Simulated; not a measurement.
# Dielectric response of Na2S (110) films, part 3 of 3

Wanted: ε of antifluorite Na2S (110) by finite fields on slabs, and the band edges against the vacuum where run.

Plane-wave DFT, PBE, built-in PAW (the session's first sound run).

So far. Step 22 (The bulk crystal): The gap is 2.49 eV. Step 23 (Band edges against the vacuum, levels PBE): The program warns that the averaged potential varies by 0.07 eV in the slab's middle, which these edges carry as an error.

### Step 24. The bulk with HSE06

This step: plane-wave DFT, HSE06, built-in PAW.

System of this step: antifluorite Na2S. The structure is cubic, space group Fm-3m (No. 225). The conventional cell has a = 6.540 Å, b = 6.540 Å, c = 6.540 Å, α = 90.00°, β = 90.00°, γ = 90.00°. Nearest to S lie 8 Na at 2.83 Å. Nearest to Na lie 4 S at 2.83 Å. Farther neighbours and most contacts between anions are not listed.

A hybrid functional removes part of the gap error, and is affordable in the small bulk cell.

Contents of input.yaml:

```yaml
crystal:
  lattice:
    - [0.0, 3.27, 3.27]
    - [3.27, 0.0, 3.27]
    - [3.27, 3.27, 0.0]
  atoms:
    - { symbol: S, position: [0.0, 0.0, 0.0] }
    - { symbol: Na, position: [0.25, 0.25, 0.25] }
    - { symbol: Na, position: [0.75, 0.75, 0.75] }
kpoints:
  mp_grid: { grid: [6, 6, 6] }
hamiltonian:
  xc: hse06
scf:
  occupations: { method: fixed }
  convergence: { dr2_threshold: 1.0e-08 }
output:
  eigenvalues: true
checkpoint:
  write: bulk-hse.run
  compress: false
  write_wavefunctions: false
```

On the command line:

```sh
$ dft run input.yaml --threads 4 --pin off --max-ram 8192MiB --backend cpu --events-out ev --progress --plain --runs-dir out
```

The job ended after 6.8 s (4 threads of Arm Neoverse V1, shared host; peak memory 1.7 GiB).

This step gave:

| Property | Result |
| --- | --- |
| gap on the k-mesh | 3.477 eV |

The gap is 3.48 eV.

### Step 25. Band edges against the vacuum, levels HSE06

This step: plane-wave DFT, PBE, built-in PAW; band edges against the vacuum, bulk levels by HSE06.

System of this step: Na2S (110), 9 units. The cell holds 27 atoms: 9 S and 18 Na. Its edges and angles: a = 4.624 Å, b = 6.540 Å, c = 36.498 Å, α = 90.0°, β = 90.0°, γ = 90.0°. It derives from Na2S (antifluorite Na2S). Vacuum lies along c.

The same line-up with the hybrid's levels.

Contents of align.yaml:

```yaml
surface:
  bulk: { run: bulk.run, levels_from: { run: bulk-hse.run } }
  slab: { run: rel9.run, axis: 3 }
  face: plus
  period: 2.31224
```

On the command line:

```sh
$ dft align-bands align.yaml -- --threads 4 --pin off
```

Run time: 0.08 s. Hardware: 4 threads.

Numbers from this step:

```yaml
ionisation_energy: 5.495 eV
electron_affinity: 2.018 eV
```

Check by hand: ionisation energy less affinity, 5.49 − (2.02) = 3.48 eV, is the bulk gap at this level.

The program warns that the averaged potential varies by 0.07 eV in the slab's middle, which these edges carry as an error.

### Step 26. The same run with other settings

This step: plane-wave DFT, PBE, built-in PAW.

System of this step: Na2S (110), 4 units. The cell holds 12 atoms: 4 S and 8 Na. Cell: a = 4.624 Å, b = 6.540 Å, c = 24.937 Å, α = 90.0°, β = 90.0°, γ = 90.0°. It derives from Na2S (antifluorite Na2S). Vacuum lies along c.

An input spoilt on purpose, to show how the run answers: it repeats the earlier run at 0.1 V/Å, 4 units with efield.ramp_width from 0.1242 to 0.9, and scf.max_iter set to 50.

Contents of input.yaml:

```yaml
crystal:
  lattice:
    - [4.62447835, 0.0, 0.0]
    - [0.0, 6.54, 0.0]
    - [0.0, 0.0, 24.9367175234]
  atoms:
    - { symbol: S, position: [0.5, 0.5, 0.3642367846] }
    - { symbol: Na, position: [0.0, 0.7288072622, 0.3628628073] }
    - { symbol: Na, position: [0.0, 0.2711927378, 0.3628628073] }
    - { symbol: S, position: [0.0, 0.0, 0.4501662808] }
    - { symbol: Na, position: [0.5, 0.2506577642, 0.454140252] }
    - { symbol: Na, position: [0.5, 0.7493422358, 0.454140252] }
    - { symbol: S, position: [0.5, 0.5, 0.549833719] }
    - { symbol: Na, position: [0.0, 0.7506577646, 0.5458597483] }
    - { symbol: Na, position: [0.0, 0.2493422354, 0.5458597483] }
    - { symbol: S, position: [0.0, 0.0, 0.6357632156] }
    - { symbol: Na, position: [0.5, 0.2288072621, 0.6371371924] }
    - { symbol: Na, position: [0.5, 0.7711927379, 0.6371371924] }
kpoints:
  mp_grid: { grid: [6, 4, 1] }
hamiltonian:
  xc: pbe
scf:
  occupations: { method: fixed }
  convergence: { dr2_threshold: 1.0e-10 }
  max_iter: 50
efield:
  axis: 3
  dipole_correction: true
  ramp_position: 0.9379
  ramp_width: 0.9
  amplitude: 0.1
output:
  write_potential: true
  write_density: true
  volumetric_format: npy
```

On the command line:

```sh
$ dft run input.yaml --threads 4 --pin off --max-ram 8192MiB --backend cpu --events-out ev --progress --plain --runs-dir out
```

Elapsed: 0.22 s, on 4 threads; peak memory 0.67 GiB.

The input was rejected at the start.

The program's message: “Error: efield: ion 0 (S) at fractional coordinate 0.3642 along the field axis lies inside the sawtooth ramp with 2 of the planes that the density is read on at each end, [0.9268, 0.8490] — the ramp mu …”

The fault put into the input: a ramp so wide that it reaches the atoms.

### Step 27. The same run with other settings: efield.amplitude = 0.05

Another changed input: it repeats the earlier run at 0.1 V/Å, 4 units with efield.amplitude from 0.1 to 0.05.

input.yaml, as its differences from that of step 26:

```diff
@@ -25,3 +25,2 @@
   convergence: { dr2_threshold: 1.0e-10 }
-  max_iter: 50
 efield:
@@ -30,4 +29,4 @@
   ramp_position: 0.9379
-  ramp_width: 0.9
-  amplitude: 0.1
+  ramp_width: 0.1242
+  amplitude: 0.05
 output:
```

Run time: 16 s. Hardware: 4 threads; peak memory 1.5 GiB; 63 s of CPU time.

This step gave:

* gap on the k-mesh: 2.222 eV
* dipole along the normal: 0.06213 e·Å

| quantity | this run | earlier run | difference |
| --- | --- | --- | --- |
| dipole along the normal (e·Å) | 0.06213 | 0.1243 | -0.062 |
| gap on the k-mesh (eV) | 2.222 | 2.161 | 0.062 |

The applied field differs between the two, so the dipoles differ in any case.

Besides the dipole, what moves beyond 0.01 in its unit (for the dipole 0.5 % and 5e-5 e·Å): gap on the k-mesh (+0.0617 eV).

### Step 28. Outcome

```yaml
electronic_eps_from_the_thickness_series: 3.49
static_eps_from_the_thickness_series: 7.41
local_electronic_eps_middle_of_9_units: 3.48
ionisation_energy_levels_by_pbe: 4.78 eV
electron_affinity_levels_by_pbe: 2.29 eV
ionisation_energy_levels_by_hse06: 5.49 eV
electron_affinity_levels_by_hse06: 2.02 eV
```

What this shows: The films give an electronic ε of 3.49 and a static ε of 7.41. The slope of the series and the field inside the thickest film give 3.49 and 3.48, in agreement. Ions raise ε from 3.49 to 7.41. The static value rests on two thicknesses alone. HSE06 levels deepen the valence edge by 0.72 eV on the same PBE surface dipole. The alignment warns that the averaged potential still varies by 0.07 eV in the slab's middle, which the band edges carry as an error. The in-plane lattice constants are held at typed bulk values. Semilocal functionals tend to overestimate the electronic ε a little.

[Logs are printed without paths, hosts, clocks, repeated set-up lines and the standing remarks that a program may print on its own settings, such as how far it seeks lower states.]

[Hosts, paths, dates, database ids (printed as entryN), source tags and the programs' standing remarks are cut or masked in the printed files.]

[Maps of the electrostatic potential energy from the program leave out the sawtooth potential of an applied field or a dipole correction, so their vacuum need not be flat; planar profiles and work functions include it.]
